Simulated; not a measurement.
# black phosphorene monolayer: dipole of the cell against applied field, fitted and tested on a withheld row

System: black phosphorene monolayer, 4 P in the cell. Cell as run: a = 4.442, b = 3.295, c = 20.123 Å, angles 90.0, 90.0, 90.0°, 4 atoms. From the study “Black phosphorene monolayer in a perpendicular field”.

Method: plane-wave DFT, PBE-D3(BJ), built-in PAW; response to a field along the normal, atoms held. Semilocal functionals give gaps that are too small, and excitons are not included.

The table, with one value held back:

| applied field (V/Å) | dipole of the cell (e·Å) |
| --- | --- |
| -0.25 | -0.0928 |
| -0.03 | -0.0111 |
| 0 | 0.0000 |
| 0.03 | 0.0111 |
| 0.15 | ? |
| 0.25 | 0.0928 |

Q: What dipole of the cell should the row at applied field = 0.15 V/Å hold? Fit a suitable law to the other rows.

**Law.** In a weak field the induced dipole is proportional to the field, so the points should lie on a straight line whose intercept is the permanent dipole. In symbols, p = c0 + c1 F, with dipole of the cell in e·Å.

**Fit.** Least squares on 5 rows: the means are 0 for F and 0 for the value; the sums about the means are Sxx = 0.1268 and Sxy = 0.047066. So c1 = Sxy/Sxx = 0.371183 and c0 = 0 − c1 × 0 = 0.

| applied field (V/Å) | computed | fit | computed − fit |
| --- | --- | --- | --- |
| -0.25 | -0.0928 | -0.09280 | 0.00000 |
| -0.03 | -0.0111 | -0.01114 | 0.00004 |
| 0 | 0.0000 | 0.00000 | 0.00000 |
| 0.03 | 0.0111 | 0.01114 | -0.00004 |
| 0.25 | 0.0928 | 0.09280 | 0.00000 |

The slope, 0.371 e Å²/V, is the response of the cell; times 14.40 eV Å it is a polarisability volume α of 5.34 Å³. Over the cell's area of 14.64 Å², 4πα/A = 4.59 Å, which in a slab model is d (1 − 1/ε).

**Prediction.** At applied field = 0.15 V/Å the law predicts 0.05568 e·Å. The computed value is 0.0557 e·Å, within one unit of its last digit of the prediction. The row lies between fitted rows, so this is an interpolation. The miss is of the size of the rounding of the printed values.

Measured cost of this study's runs, whether or not they are used above (PBE-D3(BJ), P, 4 atoms, k-mesh 10×14×1, cutoff 420 eV), all on 2 threads of AMD EPYC 7R43 (Zen 3), shared host:

| run | runs | wall time |
| --- | --- | --- |
| SCF, bands and DOS | 2 | 1.9 to 2 min each |
| SCF and bands | 4 | 24 to 50 s each |

[Hosts, paths, dates, database ids (printed as entryN), source tags and the programs' standing remarks are cut or masked in the printed files.]

[Maps of the electrostatic potential energy from the program leave out the sawtooth potential of an applied field or a dipole correction, so their vacuum need not be flat; planar profiles and work functions include it.]
